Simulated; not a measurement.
# SrPbSe3 (model cell, started as cubic perovskite with Pb in the octahedra): phonon inputs changed, part 2 of 2

Which inputs matter for the phonons of SrPbSe3 (model cell, started as cubic perovskite with Pb in the octahedra), and which break the run?

DFT PBE, scalar-relativistic, plane waves, PAW; PAW set soft_1.

So far. Step 2 (Linear response at the zone centre): Before it was imposed, the acoustic sum rule was missed by 6.8e-5 eV/Å². Small misses are needed for a sound result but don't prove that mesh and cutoff are converged. The lowest optical mode is imaginary, 81.1i cm⁻¹, so the energy falls along it.

The structure was built from a prototype and need not be the compound's stable phase.

## 3. Phonons on a q mesh

Stability and thermal properties need the whole zone. Linear response on a 2×2×2 q mesh gives force constants as far as a supercell of that size would.

input.yaml

```yaml
crystal:
  lattice:
    - [5.4577123742, 0.0, 0.0]
    - [0.0, 5.4577123742, 0.0]
    - [0.0, 0.0, 5.4577123742]
  atoms:
    - { symbol: Sr, position: [0.0, 0.0, 0.0] }
    - { symbol: Pb, position: [0.5, 0.5, 0.5] }
    - { symbol: Se, position: [0.5, 0.5, 0.0] }
    - { symbol: Se, position: [0.5, 0.0, 0.5] }
    - { symbol: Se, position: [0.0, 0.5, 0.5] }
kpoints:
  mp_grid: { grid: [8, 8, 8] }
hamiltonian:
  xc: pbe
  pseudopotentials: { kind: paw, paw: { folder: soft_1 } }
scf:
  occupations: { method: methfessel_paxton, width: 0.2 }
output:
  eigenvalues: true
phonons:
  method: dfpt
  qmesh: [2, 2, 2]
  temperatures: { t_max: 1000, t_step: 50 }
  qpath:
    path:
      - [[0.0, 0.0, 0.0], [0.0, 0.5, 0.0], [0.5, 0.5, 0.0], [0.0, 0.0, 0.0], [0.5, 0.5, 0.5], [0.0, 0.5, 0.0]]
      - [[0.5, 0.5, 0.5], [0.5, 0.5, 0.0]]
    npoints: 10
```

On the command line:

```sh
dft run input.yaml --threads 4 --pin off --max-ram 16384MiB --backend cpu --events-out ev --progress --plain --runs-dir out
```

Numbers of over 12 decimals in the logs are rounded to 6 here.

Log:

```text
[...]
Crystal: 5 atoms, lattice volume = 162.567 Å³
Basis set: ecut = 420 eV, 3191 PW (Γ), exchange–correlation on 80×80×80 points (8 copies of the dense FFT grid, shifted against one another)
Bands: 44, of which v1, the nominal top of the filled ones, is band 36 counted from 1 (35 counted from 0)
Symmetry: 48 space group operations
k-points: 35 of 512
[...]
SCF iter   1: F=—  HF=-31864.221374 eV  |F-HF|=—  |Δ(HF+E_count)|=         —  Δρ=2.98e-2  dr2=3.21e0  ethr=3.10e-3  ⟨swp⟩=8.5  Hψ=7447  notcnv=0
[...]
SCF iter  14: F=-31862.961142 eV  HF=-31862.961142 eV  |F-HF|=0.00e0  |Δ(HF+E_count)|=  2.55e-11  S|Δr|=    0.00e0  Δρ=3.18e-8  dr2=2.47e-12  ethr=1.00e-12  ⟨swp⟩=15.7  Hψ=9455  notcnv=0
SCF 1 converged in 14 iterations: F = -31862.961142 eV  dr2 = 2.47e-12
[...]
iter 1 solved again at ethr=5.25e-6 eV; its pass at ethr=3.10e-3 eV (dr2=3.78e-3 eV) is discarded
SCF iter   1: F=—  HF=-31862.961140 eV  |F-HF|=—  |Δ(HF+E_count)|=         —  Δρ=5.86e-6  dr2=2.07e-8  ethr=5.25e-6  ⟨swp⟩=3.1  Hψ=10649  notcnv=0
eigensolver tolerance schedule: the retry pair's looser diagonalisation over-reported the residual by 183136.82 of it (diagonalisation noise at an unbounded share of the residual, at the tolerance the schedule requests for it); recorded, not acted on — ethr = c·dr2/N_el stays at c = 1.0e-1
[...]
SCF iter   2: F=—  HF=-31862.961142 eV  |F-HF|=—  |Δ(HF+E_count)|=   1.92e-6  S|Δr|=    0.00e0  Δρ=6.65e-6  dr2=2.92e-8  ethr=2.87e-11  ⟨swp⟩=5.1  Hψ=5452  notcnv=0
[...]
SCF iter   9: F=-31862.961142 eV  HF=-31862.961142 eV  |F-HF|=7.28e-12  |Δ(HF+E_count)|=  1.46e-11  S|Δr|=    0.00e0  Δρ=6.21e-8  dr2=2.21e-12  ethr=1.00e-12  ⟨swp⟩=4.1  Hψ=3726  notcnv=0
SCF 2 converged in 9 iterations: F = -31862.961142 eV  dr2 = 2.21e-12
[...]
phonons: the bands overlap, so this run is a metal and interpolates without the dipole-dipole term. If the crystal is really an insulator or semiconductor, its LO-TO splitting is missing
NSCF: frozen V_eff on 35 k-points
WARN: eigensolver did not converge (k=1): 1 band(s) unlocked after 20 sweeps at ethr=1.56e-12 eV (storage-precision floor; scheduled 1.00e-12 eV) (lowest unlocked band 43, counted from 0; max residual 3.39e-4 eV among the unlocked bands, 3.39e-4 eV over every band; other slots of this pass that fall short are told together in one closing line; warning suppressed until the next SCF loop or pass starts)
WARN: eigensolver did not converge in 6 slots of this pass, the one above among them; of largest residual over every band (k=1): 1 band(s) unlocked (lowest unlocked band 43, counted from 0; max residual 3.39e-4 eV among the unlocked bands, 3.39e-4 eV over every band); of lowest unlocked band (k=1): band 43
[...]
DFPT response loops at q = (0, 0, 0) (fractional): preconditioner auto → Kerker (q_TF=auto, 2.382 Å⁻¹) (partly filled bands, converged f_vac=0.041); β = 1.00, the filter's whole step (`scf.mixing.beta` (0.50) is not read by the response loops under this deck's `scf.mixing.preconditioner`; to damp them name `kerker` or `kerker_dos`, under which they read `scf.mixing.beta`, and type it under 1.00, their step now; both keys bind the ground state too); Broyden in place of MSR1
[...]
SCF converged after 14 iterations
[...]
Free energy (F): -31862.961142 eV
[...]
Internal energy: -31862.958139 eV  (E = F + TS)
E sigma→0 (E₀):  -31862.960391 eV
Entropy (-TS):   -0.003004 eV (-0.601 meV/atom)
Fermi energy:    6.321537 eV
[...]
--- Band table (eV; the first three rows and the last of 35) ---
  k-point 0: bands = [... 32 lower, 5.5466, 5.5466, 5.6867, 5.6867, 5.6867, 8.0751, 9.2359, 9.2359, ... 4 higher]
  k-point 1: bands = [... 32 lower, 5.4847, 5.4847, 5.5818, 5.6492, 5.6492, 8.3762, 9.3388, 9.4317, ... 4 higher]
  k-point 2: bands = [... 32 lower, 5.3126, 5.3126, 5.5892, 5.5892, 5.6066, 9.0618, 9.6099, 9.9031, ... 4 higher]
  k-point 34: bands = [... 32 lower, 5.9375, 6.5794, 6.5794, 6.5794, 8.6128, 8.6720, 8.6720, 8.6720, ... 4 higher]
--- Phonons (Γ-DFPT): 4 representative perturbations + reference (Σ response iterations 12) ---
  ASR residual: 6.902e-5 → 0.000e0 eV/Å²; symmetrization residual: 3.022e-5 eV/Å²
  ASR residual per site (eV/Å²): 6.90e-5 1.67e-5 3.71e-5 3.71e-5 3.71e-5
[...]
--- Phonons (arbitrary-q DFPT): 4 irreducible q on the 2×2×2 mesh ---
  q = [0.0000, 0.0000, 0.0000] (star 1, of the zone-centre solve; hermiticity 6.92e-6, symmetrization 1.68e-11): -81.13 -81.13 -81.13 -63.42 -63.42 -63.42 -17.11 -17.11 -17.11 -0.00 0.00 0.00 193.21 193.21 193.21
  q = [0.0000, 0.0000, -0.5000] (star 3, 9 solved perturbations in 975 linear systems a pass and spin channel, the states on 125 of 512 k-point pairs; hermiticity 5.22e-6, symmetrization 1.53e-11): -77.95 -77.95 -73.78 -65.83 -60.14 -60.14 -35.42 -32.29 -32.29 20.60 20.60 111.54 175.34 195.38 195.38
[...]
sum rule: each row above includes the acoustic sum rule's correction from the zone centre's row sums; it moved no ω² by more than (0.46 cm⁻¹)²
  mesh force constants: q→R imaginary residual 3.53e-18; ASR residual 6.902e-5 → 0.000e0 eV/Å²; symmetrization residual 5.329e-15 eV/Å²
  interpolated dispersion: 62 rows × 15 modes
  density of states and harmonic sums: on the 12×12×12 q-mesh, interpolated from the force constants of a 2×2×2 supercell (no non-analytic term)
  largest difference from the sums on the solved wave vectors: F 7.83e-2 eV, S 1.17e-4 and C_V 3.83e-5 eV/K
  zero-point energy: 0.050563 eV/cell   skipped modes (ω ≤ 0): 630, of them read as no rigid motion or as one in doubt: 627 (7.429e0 modes/cell left out, lowest -90.14 cm⁻¹)   left out of the sums: 4.95e-1 of the cell's modes: C_V's classical limit lies that fraction below 3 k_B per atom; for a crystal, a wire or a layer, F and S can be off by more, and a phonons.interpolated_qmesh denser along its periods is the remedy for the sampling
```

Wall time 11 min (4 threads of Arm Neoverse V1, shared host); peak memory 2.3 GiB.

Numbers from this step:

```yaml
sum_rule_residual_before_enforcement: 6.90e-5 eV/Å²
lowest_frequency_on_the_path: -90.14 cm⁻¹
highest_frequency_on_the_path_or_at_a_solved_wavevector: 197.8 cm⁻¹
lowest_mode_on_the_q_mesh_acoustic_modes_at_gamma_apart: -90.14 cm⁻¹
```

Frequencies (cm⁻¹) solved at each irreducible wavevector; negative means imaginary. Frequencies by wavevector, by row:

```
q in reciprocal lattice units  star  mode 1  mode 2  mode 3  mode 4  mode 13  mode 14  mode 15
                        0 0 0     1   -81.1   -81.1   -81.1   -63.4    193.2    193.2    193.2
                     0 0 -0.5     3     -78     -78   -73.8   -65.8    175.3    195.4    195.4
                  0 -0.5 -0.5     3   -90.1   -90.1   -76.6     -65    164.6    179.7    197.8
               -0.5 -0.5 -0.5     1   -80.2   -80.2   -80.2   -79.6    163.3    163.3    197.5
```

Symmetry leaves 4 wavevectors to solve. The lowest mode among them, the acoustic zeros apart, lies at q = (0, -0.5, -0.5) and is imaginary, 90.1i cm⁻¹, so the energy falls along it.

## 4. Test: one atom moved

The change under test: one atom moved. Away from rest the second derivatives are not those of a minimum. Against the base run the input also has no q mesh and a cap on SCF iterations.

input.yaml, the sections that differ from step 3:

```yaml
crystal:
  lattice:
    - [5.4577123742, 0.0, 0.0]
    - [0.0, 5.4577123742, 0.0]
    - [0.0, 0.0, 5.4577123742]
  atoms:
    - { symbol: Sr, position: [0.0146581561, 0.0, 0.0] }
    - { symbol: Pb, position: [0.5, 0.5, 0.5] }
    - { symbol: Se, position: [0.5, 0.5, 0.0] }
    - { symbol: Se, position: [0.5, 0.0, 0.5] }
    - { symbol: Se, position: [0.0, 0.5, 0.5] }
scf:
  occupations: { method: methfessel_paxton, width: 0.2 }
  max_iter: 60
phonons:
  method: dfpt
# kpoints, hamiltonian, output: as in step 3
```

Log:

```text
[...]
Crystal: 5 atoms, lattice volume = 162.567 Å³
Basis set: ecut = 420 eV, 3191 PW (Γ), exchange–correlation on 80×80×80 points (8 copies of the dense FFT grid, shifted against one another)
Bands: 44, of which v1, the nominal top of the filled ones, is band 36 counted from 1 (35 counted from 0)
Symmetry: 8 space group operations
k-points: 125 of 512 (irreducible under 4 space group operations, time reversal used)
[...]
SCF iter   1: F=—  HF=-31864.229340 eV  |F-HF|=—  |Δ(HF+E_count)|=         —  Δρ=2.99e-2  dr2=3.22e0  ethr=3.10e-3  ⟨swp⟩=8.4  Hψ=26338  notcnv=0
[...]
SCF iter  15: F=-31862.964226 eV  HF=-31862.964226 eV  |F-HF|=3.64e-12  |Δ(HF+E_count)|=  3.64e-12  S|Δr|=    0.00e0  Δρ=3.23e-8  dr2=2.75e-12  ethr=1.00e-12  ⟨swp⟩=15.7  Hψ=34193  notcnv=0
SCF 1 converged in 15 iterations: F = -31862.964226 eV  dr2 = 2.75e-12
[...]
SCF converged after 15 iterations
[...]
Free energy (F): -31862.964226 eV
[...]
Internal energy: -31862.961267 eV  (E = F + TS)
E sigma→0 (E₀):  -31862.963486 eV
Entropy (-TS):   -0.002959 eV (-0.592 meV/atom)
Fermi energy:    6.319831 eV
[...]
--- Band table (eV; the first three rows and the last of 125) ---
  k-point 0: bands = [... 32 lower, 5.5435, 5.5437, 5.6853, 5.6857, 5.6857, 8.0780, 9.2404, 9.2438, ... 4 higher]
  k-point 1: bands = [... 32 lower, 5.4813, 5.4820, 5.5810, 5.6484, 5.6487, 8.3788, 9.3430, 9.4356, ... 4 higher]
  k-point 2: bands = [... 32 lower, 5.3092, 5.3118, 5.5869, 5.5891, 5.6077, 9.0636, 9.6093, 9.9041, ... 4 higher]
  k-point 124: bands = [... 32 lower, 5.9361, 6.5757, 6.5773, 6.5773, 8.6160, 8.6692, 8.6717, 8.6717, ... 4 higher]
[...]
ASR residual: 8.477e-5 → 0.000e0 eV/Å²; symmetrization residual: 2.757e-5 eV/Å²
  ASR residual per site (eV/Å²): 8.48e-5 1.25e-5 5.79e-5 5.79e-5 3.86e-5
[...]
```

The job ended after 5.6 min (4 threads; peak memory 2.7 GiB; 20 min of CPU time).

The run finished. A setting was moved off its sound value on purpose, so it serves as a test and not as the result.

The fault put into the input: an atom off its rest position.

## 5. Summary of results

- highest optical mode at the zone centre (no LO-TO term), base: 193 cm⁻¹
- lowest optical zone-centre mode, base: -81.1 cm⁻¹

With one atom moved the modes at Γ move by up to 0.6 cm⁻¹, so here the doubtful setting does no harm at these points. The base run itself has imaginary modes: it ran to its end, but the structure is not a minimum. With no gap, or one that is small against the smearing, the frequencies hang on the k mesh and the smearing, most of all near Kohn anomalies. Spin-orbit coupling is left out, which can matter for the heavy elements here. A phonon run warned that its eigensolver left some bands unconverged in a pass. The starting cell was built on a prototype and not taken from a measurement, so the phase need not exist. These are harmonic frequencies at zero temperature: anharmonic shifts, linewidths and thermal expansion are left out.

[Logs are printed without paths, hosts, clocks, repeated set-up lines and the standing remarks that a program may print on its own settings, such as how far it seeks lower states.]

[Hosts, paths, dates, database ids (printed as entryN), source tags and the programs' standing remarks are cut or masked in the printed files.]
